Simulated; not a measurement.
Computed results, one entry a study.

2H-CrSSe monolayer in a perpendicular field. The cell holds 3 atoms: 1 Se, 1 Cr and 1 S. Cell: a = 3.044 Å, b = 3.044 Å, c = 21.009 Å, α = 90.0°, β = 90.0°, γ = 120.0°. Vacuum lies along c. The calculation used plane-wave DFT, LDA, built-in PAW (set soft_1); PAW set soft_1 (and 10 further levels or steps), with cutoff 420 eV, 18×18×1 k-mesh, smearing width 0.05 eV, 1 layers, stack 2H-CrSSe monolayer, PAW set soft 1 in one of its runs. The gap without field is 0.983 eV and the ionisation energy, upper face is 6.20 eV. The electron affinity, upper face is 5.22 eV and the step between the vacuum levels is 0.826 eV. The equivalent conductor thickness, atoms held is 5.26 Å and the equivalent conductor thickness, atoms relaxed is 5.27 Å. The equivalent conductor thickness, LDA is 5.26 Å, the equivalent conductor thickness, PBE is 5.25 Å and the equivalent conductor thickness, r2SCAN is 5.20 Å. The equivalent conductor thickness, HSE06 is 5.20 Å. It took 19 runs, 3.9 min in all on 4 threads of Arm Neoverse V2, shared host (the runs of this entry). The induced dipole equals that of a perfect conductor 5.26 Å thick, while the outer atoms lie 3.01 Å apart; an out-of-plane ε follows only once a thickness t is chosen, by 1 − 1/ε = 5.26 Å / t. The two faces differ: the vacuum level above lies 0.83 eV higher than the one below. The program's warnings: xc potential rough in thin density. Across the functionals the thickness runs from 5.20 to 5.26 Å; those runs use a coarser k-mesh, so they are to be compared with each other. Semilocal functionals give gaps that are too small, and excitons are not included. The main runs have no spin polarisation; a magnetic state could lie lower and would change these results. Spin-orbit coupling is left out.

```xyz
3
Lattice="3.0442 0.0000 0.0000 -1.5221 2.6363 0.0000 0.0000 0.0000 21.0086" Properties=species:S:1:pos:R:3
Se    0.0000    1.7576    9.0000
Cr    0.0000    0.0000   10.5944
S     0.0000    1.7576   12.0086
```

[Logs are printed without paths, hosts, clocks, repeated set-up lines and the standing remarks that a program may print on its own settings, such as how far it seeks lower states.]

[Hosts, paths, dates, database ids (printed as entryN), source tags and the programs' standing remarks are cut or masked in the printed files.]

[Maps of the electrostatic potential energy from the program leave out the sawtooth potential of an applied field or a dipole correction, so their vacuum need not be flat; planar profiles and work functions include it.]
